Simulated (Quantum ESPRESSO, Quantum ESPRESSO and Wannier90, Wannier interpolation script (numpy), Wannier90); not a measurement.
# 1T TiBr2 monolayer: anomalous Hall and Nernst conductivities from Wannier functions

How large a transverse current does the Berry curvature of 1T TiBr2 monolayer drive, and how does it follow the filling?

Calculated with Quantum ESPRESSO and Wannier90; PBE, plane waves, spinors with spin–orbit coupling; Wannier interpolation.

### 1. Starting point

The cell holds 3 atoms: 1 Ti and 2 Br. Its edges and angles: a = 3.842 Å, b = 3.842 Å, c = 16.230 Å, α = 90.0°, β = 90.0°, γ = 120.0°. own sheet built from covalent radii, 13 A of vacuum; start for a relaxation. Vacuum lies along c.

Coordinates:

```cif
data_structure
_symmetry_space_group_name_H-M 'P 1'
_symmetry_Int_Tables_number 1
_cell_length_a 3.8416
_cell_length_b 3.8416
_cell_length_c 16.2300
_cell_angle_alpha 90.000
_cell_angle_beta 90.000
_cell_angle_gamma 120.000
_cell_volume 207.43
loop_
_atom_site_label
_atom_site_type_symbol
_atom_site_fract_x
_atom_site_fract_y
_atom_site_fract_z
_atom_site_occupancy
Ti1 Ti 0.00000 0.00000 0.50000 1
Br2 Br 0.33333 0.66667 0.59955 1
Br3 Br 0.66667 0.33333 0.40045 1
```

 

### 2. Coarse relaxation

The built sheet is only a guess, so atoms and in-plane cell are relaxed first, cheaply: no spin–orbit coupling and a coarse mesh. The height of the cell is held.

relax.in

```
&control
  calculation = 'vc-relax', prefix = 'w', outdir = './tmp', pseudo_dir = './pseudo', forc_conv_thr = 2e-03, etot_conv_thr = 1e-5, nstep = 45
/
&system
  ibrav = 0, nat = 3, ntyp = 2
  ecutwfc = 76
  occupations = 'smearing', smearing = 'fd', degauss = 0.003675
  nspin = 2
  starting_magnetization(1) = 0.125
/
&electrons
  conv_thr = 1e-09, mixing_beta = 0.4, electron_maxstep = 100
/
&ions
/
&cell
  cell_dofree = '2Dxy', press_conv_thr = 2.0
/
CELL_PARAMETERS angstrom
 3.8416000000 0.0000000000 0.0000000000
 -1.9208000000 3.3269230000 0.0000000000
 0.0000000000 0.0000000000 16.2300000000
ATOMIC_SPECIES
 Ti 1.0 Ti.upf
 Br 1.0 Br.upf
ATOMIC_POSITIONS crystal
 Ti 0.0000000000 0.0000000000 0.5000000000
 Br 0.3333333300 0.6666666700 0.5995455000
 Br 0.6666666700 0.3333333300 0.4004545000
K_POINTS automatic
 5 5 1 0 0 0
```

Launch:

```console
$ OMP_NUM_THREADS=1 mpirun -n 4 pw.x -nk 4 -in relax.in > relax.out
```

Output:

```text
[excerpt: banner, timings and solver notes left out]
Program PWSCF v.7.5 starts
     bravais-lattice index     =            0
     lattice parameter (alat)  =       7.2596  a.u.
     unit-cell volume          =    1399.8130 (a.u.)^3
     number of atoms/cell      =            3
     number of atomic types    =            2
     number of electrons       =        26.00
     number of Kohn-Sham states=           17
[...]
Called by *egterg:
     Called by h_psi:
                                        0.00s GPU  (    2130 calls)
     General routines
     Parallel routines
=------------------------------------------------------------------------------=
   JOB DONE.
=------------------------------------------------------------------------------=
=------------------------------------------------------------------------------=
   JOB DONE.
=------------------------------------------------------------------------------=
[key lines of the parts left out:]
!    total energy              =    -181.88333323 Ry
total magnetization       =     2.00 Bohr mag/cell
the Fermi energy is     0.7491 ev
convergence has been achieved in  16 iterations
```

It took 5.6 min on 4 MPI ranks of Arm Neoverse V1, shared host.

Over 14 geometries the lattice constant goes from 3.842 to 3.735 Å and the thickness between the outer atoms from 3.23 to 3.20 Å; the total force ends at 1.0e-4 eV/Å.

### 3. Relaxation

A finer mesh and a tighter force limit finish the relaxation; a new start also renews the basis for the changed cell.

relax.in

```
&control
  calculation = 'vc-relax', prefix = 'w', outdir = './tmp', pseudo_dir = './pseudo', forc_conv_thr = 4e-04, etot_conv_thr = 1e-5, nstep = 45
/
&system
  ibrav = 0, nat = 3, ntyp = 2
  ecutwfc = 76
  occupations = 'smearing', smearing = 'fd', degauss = 0.003675
  nspin = 2
  starting_magnetization(1) = 0.125
/
&electrons
  conv_thr = 1e-09, mixing_beta = 0.4, electron_maxstep = 100
/
&ions
/
&cell
  cell_dofree = '2Dxy', press_conv_thr = 0.5
/
CELL_PARAMETERS angstrom
 3.7354873721 0.0000000000 0.0000000000
 -1.8677436861 3.2350269598 0.0000000000
 0.0000000000 0.0000000000 16.2300000000
ATOMIC_SPECIES
 Ti 1.0 Ti.upf
 Br 1.0 Br.upf
ATOMIC_POSITIONS crystal
 Ti 0.0000000000 -0.0000000000 0.5000000000
 Br 0.3333333333 0.6666666667 0.5985039668
 Br 0.6666666667 0.3333333333 0.4014960332
K_POINTS automatic
 7 7 1 0 0 0
```

Output:

```text
[excerpt: banner, timings and solver notes left out]
[banner, memory and clock lines left out]
     bravais-lattice index     =            0
     lattice parameter (alat)  =       7.0590  a.u.
     unit-cell volume          =    1323.5498 (a.u.)^3
     number of atoms/cell      =            3
     number of atomic types    =            2
     number of electrons       =        26.00
[...]
-0.00000035  -0.00000000   0.00000000           -0.05       -0.00        0.00
  -0.00000000  -0.00000035   0.00000000           -0.00       -0.05        0.00
  -0.00000000  -0.00000000  -0.00000307           -0.00       -0.00       -0.45
     XML data file, charge density, pseudopotentials, collected wavefunctions
                                        0.00s GPU  (     687 calls)
                                        0.00s GPU  (     687 calls)
[key lines of the parts left out:]
!    total energy              =    -181.88330163 Ry
total magnetization       =     2.00 Bohr mag/cell
the Fermi energy is     0.7177 ev
convergence has been achieved in  14 iterations
```

Run time: 90 s. Hardware: 4 MPI ranks.

Over 3 geometries the lattice constant goes from 3.735 to 3.735 Å and the thickness between the outer atoms from 3.20 to 3.20 Å; the total force ends at 0.014 eV/Å.

### 4. SCF on spinors

Anomalous and spin Hall currents need spin–orbit coupling here, so the states are spinors from the start. The run fixes the density and the energy scale for the windows of the Wannier step. With the coupling on, the direction of the moments lowers the symmetry and decides which components may be finite.

Starting order: parallel moments, majority spin along (0.00, 0.00, 1.00).

scf.in

```
&control
  calculation = 'scf', prefix = 'w', outdir = './tmp', pseudo_dir = './pseudo'
/
&system
  ibrav = 0, nat = 3, ntyp = 2
  ecutwfc = 71
  occupations = 'smearing', smearing = 'fd', degauss = 0.003675
  nbnd = 39
  noncolin = .true., lspinorb = .true.
  starting_magnetization(1) = 0.125, angle1(1) = 0.0000, angle2(1) = 0.0000
/
&electrons
  conv_thr = 1e-09, mixing_beta = 0.4, mixing_mode = 'plain', electron_maxstep = 100
/
CELL_PARAMETERS angstrom
 3.73533332 0.00000000 0.00000000
 -1.86766666 3.23489355 0.00000000
 0.00000000 0.00000000 16.23000000
ATOMIC_SPECIES
 Ti 1.0 Ti.upf
 Br 1.0 Br.upf
ATOMIC_POSITIONS crystal
 Ti 0.00000000 0.00000000 0.50000000
 Br 0.33333333 0.66666667 0.59846742
 Br 0.66666667 0.33333333 0.40153258
K_POINTS automatic
 7 7 1 0 0 0
```

Launch:

```console
$ OMP_NUM_THREADS=1 mpirun -n 4 pw.x -nk 4 -in scf.in > scf.out
```

Output:

```text
[excerpt: banner, timings and solver notes left out]
[banner, memory and clock lines left out]
     bravais-lattice index     =            0
     lattice parameter (alat)  =       7.0588  a.u.
     unit-cell volume          =    1323.4407 (a.u.)^3
     number of atoms/cell      =            3
     number of atomic types    =            2
     number of electrons       =        26.00
     number of Kohn-Sham states=           39
     kinetic-energy cutoff     =      71.0000  Ry
     charge density cutoff     =     284.0000  Ry
     scf convergence threshold =      1.0E-09
     mixing beta               =       0.4000
     number of iterations used =            8  plain     mixing
     Exchange-correlation= PBE
                           (   1   4   3   4   0   0   0)
     Noncollinear calculation with spin-orbit
     celldm(1)=   7.058757  celldm(2)=   0.000000  celldm(3)=   0.000000
     celldm(4)=   0.000000  celldm(5)=   0.000000  celldm(6)=   0.000000
     crystal axes: (cart. coord. in units of alat)
               a(1) = (   1.000000   0.000000   0.000000 )
               a(2) = (  -0.500000   0.866025   0.000000 )
               a(3) = (   0.000000   0.000000   4.344994 )
     reciprocal axes: (cart. coord. in units 2 pi/alat)
               b(1) = (  1.000000  0.577350 -0.000000 )
               b(2) = (  0.000000  1.154701  0.000000 )
               b(3) = (  0.000000 -0.000000  0.230150 )
     PseudoPot. # 1 for Ti read from file:
     ./pseudo/Ti.upf
     Pseudo is Norm-conserving + core correction, Zval = 12.0
     Generated using ONCVPSP code by D. R. Hamann
     PseudoPot. # 2 for Br read from file:
     ./pseudo/Br.upf
     Pseudo is Norm-conserving + core correction, Zval =  7.0
     Generated using ONCVPSP code by D. R. Hamann
     atomic species   valence    mass     pseudopotential
     Ti               12.00     1.00000     Ti( 1.00)
     Br                7.00     1.00000     Br( 1.00)
     12 Sym. Ops., with inversion, found
   Cartesian axes
     site n.     atom                  positions (alat units)
         1        Ti     tau(   1) = (   0.0000000   0.0000000   2.1724969  )
         2        Br     tau(   2) = (  -0.0000000   0.5773503   2.6003372  )
         3        Br     tau(   3) = (   0.5000000   0.2886751   1.7446566  )
     number of k points=     8  Fermi-Dirac smearing, width (Ry)=  0.0037
                       cart. coord. in units 2pi/alat
        k(    1) = (   0.0000000   0.0000000   0.0000000), wk =   0.0204082
[... cut ...]
    -0.3071   0.6219   0.7432   1.3286   1.9228   2.0712   2.4443   2.5341
     2.6227   2.8291   4.3373   4.6871   4.8375   5.1277   5.2430
          k = 0.0000 0.4949 0.0000 ( 13340 PWs)   bands (ev):
   -57.4030 -55.8091 -34.0078 -33.7951 -33.5244 -32.2701 -32.1004 -31.8989
   -15.8922 -15.8767 -15.8207 -15.8093  -6.0255  -5.7729  -5.4367  -5.2888
    -4.3779  -4.2589  -3.9689  -3.9320  -3.7990  -3.7068  -3.4851  -3.4209
    -0.5120   0.8479   0.9930   1.0536   2.1677   2.4387   2.6753   2.8532
     3.1269   3.2178   4.1960   4.3548   4.6353   4.8718   6.1084
          k = 0.1429 0.2474 0.0000 ( 13419 PWs)   bands (ev):
   -57.4046 -55.8108 -33.9943 -33.7992 -33.5105 -32.2551 -32.1058 -31.8839
   -16.1982 -16.1653 -15.9236 -15.9120  -5.4645  -5.2171  -4.8454  -4.7184
    -4.3099  -4.2050  -3.8596  -3.7298  -3.5060  -3.4643  -3.2196  -3.1550
     0.1192   0.1590   0.7580   1.8402   1.8505   1.8616   1.9110   2.5414
     2.5966   2.6213   4.2168   4.5020   4.9096   5.0421   5.1889
          k = 0.1429 0.4124 0.0000 ( 13329 PWs)   bands (ev):
   -57.4033 -55.8094 -34.0054 -33.7957 -33.5224 -32.2672 -32.1013 -31.8969
   -15.9528 -15.9317 -15.8317 -15.8227  -5.6639  -5.4232  -5.2806  -5.1262
    -4.5084  -4.3956  -4.0801  -3.9869  -3.8883  -3.8353  -3.5972  -3.5621
    -0.0833   0.5363   0.9710   1.5380   1.9037   2.2848   2.3265   2.5819
     3.0182   3.0752   4.9398   4.9866   5.3133   5.5329   5.7089
          k = 0.1429 0.5774 0.0000 ( 13354 PWs)   bands (ev):
   -57.4027 -55.8087 -34.0103 -33.7942 -33.5277 -32.2726 -32.0993 -31.9026
   -15.8214 -15.8123 -15.8048 -15.7909  -5.9717  -5.7268  -5.4116  -5.2585
    -4.3434  -4.2593  -4.1281  -4.1073  -3.9898  -3.9533  -3.8412  -3.8124
    -0.1770   0.8249   0.9369   1.4072   2.0380   2.4893   2.5783   2.8215
     3.0110   3.2694   4.6605   4.7581   5.1773   5.2453   6.6457
          k = 0.2857 0.4949 0.0000 ( 13366 PWs)   bands (ev):
   -57.4025 -55.8086 -34.0112 -33.7938 -33.5294 -32.2733 -32.0989 -31.9046
   -15.8072 -15.7943 -15.7815 -15.7730  -5.6212  -5.4015  -5.3019  -5.1320
    -4.8637  -4.6883  -4.3835  -4.2741  -4.1470  -4.0489  -3.9412  -3.8576
     0.3991   0.4737   0.8628   2.0029   2.1462   2.2040   2.3735   2.6286
     2.9091   3.1215   5.2376   5.7759   5.7876   5.8652   6.2020
     the Fermi energy is     0.7226 ev
!    total energy              =    -181.87648356 Ry
     estimated scf accuracy    <          1.9E-10 Ry
     smearing contrib. (-TS)   =      -0.00134794 Ry
     internal energy E=F+TS    =    -181.87513562 Ry
     The total energy is F=E-TS. E is the sum of the following terms:
     one-electron contribution =    -590.84390812 Ry
     hartree contribution      =     296.92386915 Ry
     xc contribution           =     -38.34936714 Ry
     ewald contribution        =     150.39427049 Ry
     total magnetization       =     0.00     0.00     2.00 Bohr mag/cell
     absolute magnetization    =     2.07 Bohr mag/cell
     convergence has been achieved in  13 iterations
     XML data file, charge density, pseudopotentials, collected wavefunctions
                                        0.00s GPU  (     142 calls)
                                        0.00s GPU  (     142 calls)
```

Run time: 68 s. Hardware: 4 MPI ranks.

Numbers from this step:

| Quantity | Value |
| --- | --- |
| Fermi energy | 0.7226 eV |
| magnetization | 0, 0, 2 μB |
| absolute magnetization | 2.07 μB |

Spin moment in the sphere by atom:

| atom | x (μB) | y (μB) | z (μB) | size |
| --- | --- | --- | --- | --- |
| Ti1 | 0.00 | 0.00 | 1.53 | 1.53 |
| Br2 | 0.00 | 0.00 | 0.00 | 0.00 |
| Br3 | 0.00 | 0.00 | 0.00 | 0.00 |

The run ends ferromagnetic, in the typed pattern.

### 5. Reference path

A path that lies mostly off the mesh serves as the test of the interpolation.

bands.in

```
&control
  calculation = 'bands', prefix = 'w', outdir = './tmp', pseudo_dir = './pseudo', verbosity = 'low'
/
&system
  ibrav = 0, nat = 3, ntyp = 2
  ecutwfc = 71
  occupations = 'smearing', smearing = 'fd', degauss = 0.003675
  nbnd = 39
  noncolin = .true., lspinorb = .true.
  starting_magnetization(1) = 0.125, angle1(1) = 0.0000, angle2(1) = 0.0000
/
&electrons
  conv_thr = 1e-09, mixing_beta = 0.4, mixing_mode = 'plain', electron_maxstep = 100, diago_full_acc = .true.
/
CELL_PARAMETERS angstrom
 3.73533332 0.00000000 0.00000000
 -1.86766666 3.23489355 0.00000000
 0.00000000 0.00000000 16.23000000
ATOMIC_SPECIES
 Ti 1.0 Ti.upf
 Br 1.0 Br.upf
ATOMIC_POSITIONS crystal
 Ti 0.00000000 0.00000000 0.50000000
 Br 0.33333333 0.66666667 0.59846742
 Br 0.66666667 0.33333333 0.40153258
K_POINTS crystal_b
4
 0.00000000 0.00000000 0.00000000 10
 0.50000000 -0.00000000 0.00000000 10
 0.33333333 0.33333333 0.00000000 10
 0.00000000 0.00000000 0.00000000 10
```

Launch:

```console
$ OMP_NUM_THREADS=1 mpirun -n 4 pw.x -nk 4 -in bands.in > bands.out
```

Output:

```text
[excerpt: banner, timings and solver notes left out]
[banner, memory and clock lines left out]
     bravais-lattice index     =            0
     lattice parameter (alat)  =       7.0588  a.u.
     unit-cell volume          =    1323.4407 (a.u.)^3
     number of atoms/cell      =            3
     number of atomic types    =            2
     number of electrons       =        26.00
     number of Kohn-Sham states=           39
     kinetic-energy cutoff     =      71.0000  Ry
     charge density cutoff     =     284.0000  Ry
     Exchange-correlation= PBE
[...]
2.5924   2.6969   2.7643   3.1096   3.9718   4.1551   4.3812
          k = 0.0000 0.0000 0.0000 ( 13415 PWs)   bands (ev):
   -57.4064 -55.8126 -33.9801 -33.8038 -33.4950 -32.2395 -32.1117 -31.8669
   -16.4852 -16.4413 -16.0417 -16.0255  -5.8506  -5.5769  -3.8637  -3.7052
    -3.6855  -3.6687  -3.6031  -3.4170  -2.7762  -2.7627  -2.4670  -2.4490
     0.0604   0.0612   0.2032   1.8302   1.9097   1.9132   1.9589   2.0569
     2.6082   2.6724   2.7333   2.9857   3.8042   4.0297   4.3259
     XML data file, pseudopotentials, collected wavefunctions
                                        0.00s GPU  (     564 calls)
                                        0.00s GPU  (     564 calls)
```

The job ended after 2.8 min (4 MPI ranks).

### 6. States on the Wannier mesh

This interface needs every point of a uniform mesh, without symmetry, and many empty states for the outer window.

nscf.in

```
&control
  calculation = 'nscf', prefix = 'w', outdir = './tmp', pseudo_dir = './pseudo', verbosity = 'low'
/
&system
  ibrav = 0, nat = 3, ntyp = 2
  ecutwfc = 71
  occupations = 'smearing', smearing = 'fd', degauss = 0.003675
  nbnd = 102
  noncolin = .true., lspinorb = .true.
  starting_magnetization(1) = 0.125, angle1(1) = 0.0000, angle2(1) = 0.0000
  nosym = .true., noinv = .true.
/
&electrons
  conv_thr = 1e-09, mixing_beta = 0.4, mixing_mode = 'plain', electron_maxstep = 100, diago_full_acc = .true.
/
CELL_PARAMETERS angstrom
 3.73533332 0.00000000 0.00000000
 -1.86766666 3.23489355 0.00000000
 0.00000000 0.00000000 16.23000000
ATOMIC_SPECIES
 Ti 1.0 Ti.upf
 Br 1.0 Br.upf
ATOMIC_POSITIONS crystal
 Ti 0.00000000 0.00000000 0.50000000
 Br 0.33333333 0.66666667 0.59846742
 Br 0.66666667 0.33333333 0.40153258
K_POINTS crystal
16
 0.0000000000 0.0000000000 0.0000000000 0.06250000
 0.0000000000 0.2500000000 0.0000000000 0.06250000
 0.0000000000 0.5000000000 0.0000000000 0.06250000
 ... (the rest of the uniform mesh)
```

Launch:

```console
$ OMP_NUM_THREADS=1 mpirun -n 4 pw.x -nk 4 -in nscf.in > nscf.out
```

Output:

```text
[excerpt: banner, timings and solver notes left out]
[banner, memory and clock lines left out]
     bravais-lattice index     =            0
     lattice parameter (alat)  =       7.0588  a.u.
     unit-cell volume          =    1323.4407 (a.u.)^3
     number of atoms/cell      =            3
     number of atomic types    =            2
     number of electrons       =        26.00
     number of Kohn-Sham states=          102
     kinetic-energy cutoff     =      71.0000  Ry
     charge density cutoff     =     284.0000  Ry
[...]
11.3821  11.4731  11.4810  11.5917  11.8895  12.0094  12.1787  12.3878
    13.5886  13.6985  13.9106  14.1538  14.2633  14.3639  14.8303  14.9696
    14.9823  15.0151  15.1376  15.2526  15.7012  15.8816  16.1160  16.2652
    16.2844  16.4126  16.8849  17.1077  17.2582  17.5255  17.5667  17.8984
    17.9516  18.1351  18.1618  18.4218  19.2352  19.3291
     the Fermi energy is     0.6498 ev
     (compare with:     0.7226 eV, computed in scf)
     XML data file, pseudopotentials, collected wavefunctions
                                        0.00s GPU  (     313 calls)
                                        0.00s GPU  (     313 calls)
```

Wall time 5.3 min (4 MPI ranks); 21 min of CPU time.

### 7. Overlaps, projections and spin matrices

Overlaps between neighbouring points give spreads and the position operator; the spin matrices serve the spin current.

pw2wan.in

```
&inputpp
  outdir = './tmp', prefix = 'w', seedname = 'w'
  write_mmn = .true., write_amn = .true., write_spn = .true., spn_formatted = .true.
/
```

Launch:

```console
$ OMP_NUM_THREADS=1 mpirun -n 4 pw2wannier90.x -in pw2wan.in > pw2wannier90.out
```

Output:

```text
[excerpt: banner, timings and solver notes left out]
[banner, memory and clock lines left out]
     Reading nscf_save data
     ./tmp/w.save/
     IMPORTANT: XC functional enforced from input :
     Exchange-correlation= PBE
                           (   1   4   3   4   0   0   0)
     Any further DFT definition will be discarded
     Please, verify this is what you really want
     Reading collected, re-writing distributed wavefunctions
      Spin CASE ( non-collinear )
  Wannier mode is: standalone
  -----------------
  *** Reading nnkp
  -----------------
[...]
0.000000    0.000000    2.172497  2  1  1    1.000000
[... cut ...]
  *** Compute  A projections
  Number of local k points =       16
  AMN calculated
  ---------------
  *** Compute  M
  ---------------
  Number of local k points =       16
  MMN calculated
  ------------------
  *** Compute  Spin
  ------------------
  Number of local k points =       16
  SPIN calculated
  *** Orbital terms are not computed
  *** SHC terms are not computed
  ----------------
  *** Write bands
  ----------------
  *** Plot info is not printed
  *** Parity info is not printed
  ------------
  *** Stop pp
  ------------
     Internal routines:
     Internal routines:
```

Run time: 40 s. Hardware: 4 MPI ranks.

(Continued in part 2 of 3.)

[Logs and program files are shortened in this print: banners, set-up blocks, solver, clock and traceback lines can be left out without a mark of their own.]

[Logs are printed without paths, hosts, clocks, repeated set-up lines and the standing remarks that a program may print on its own settings, such as how far it seeks lower states.]

[Hosts, paths, dates, database ids (printed as entryN), source tags and the programs' standing remarks are cut or masked in the printed files.]

[Where a cell is said to come from a database of computed structures, the database is the Materials Project.]

[Lattice constants of own cells that a recipe calls measured were typed without a cited source.]
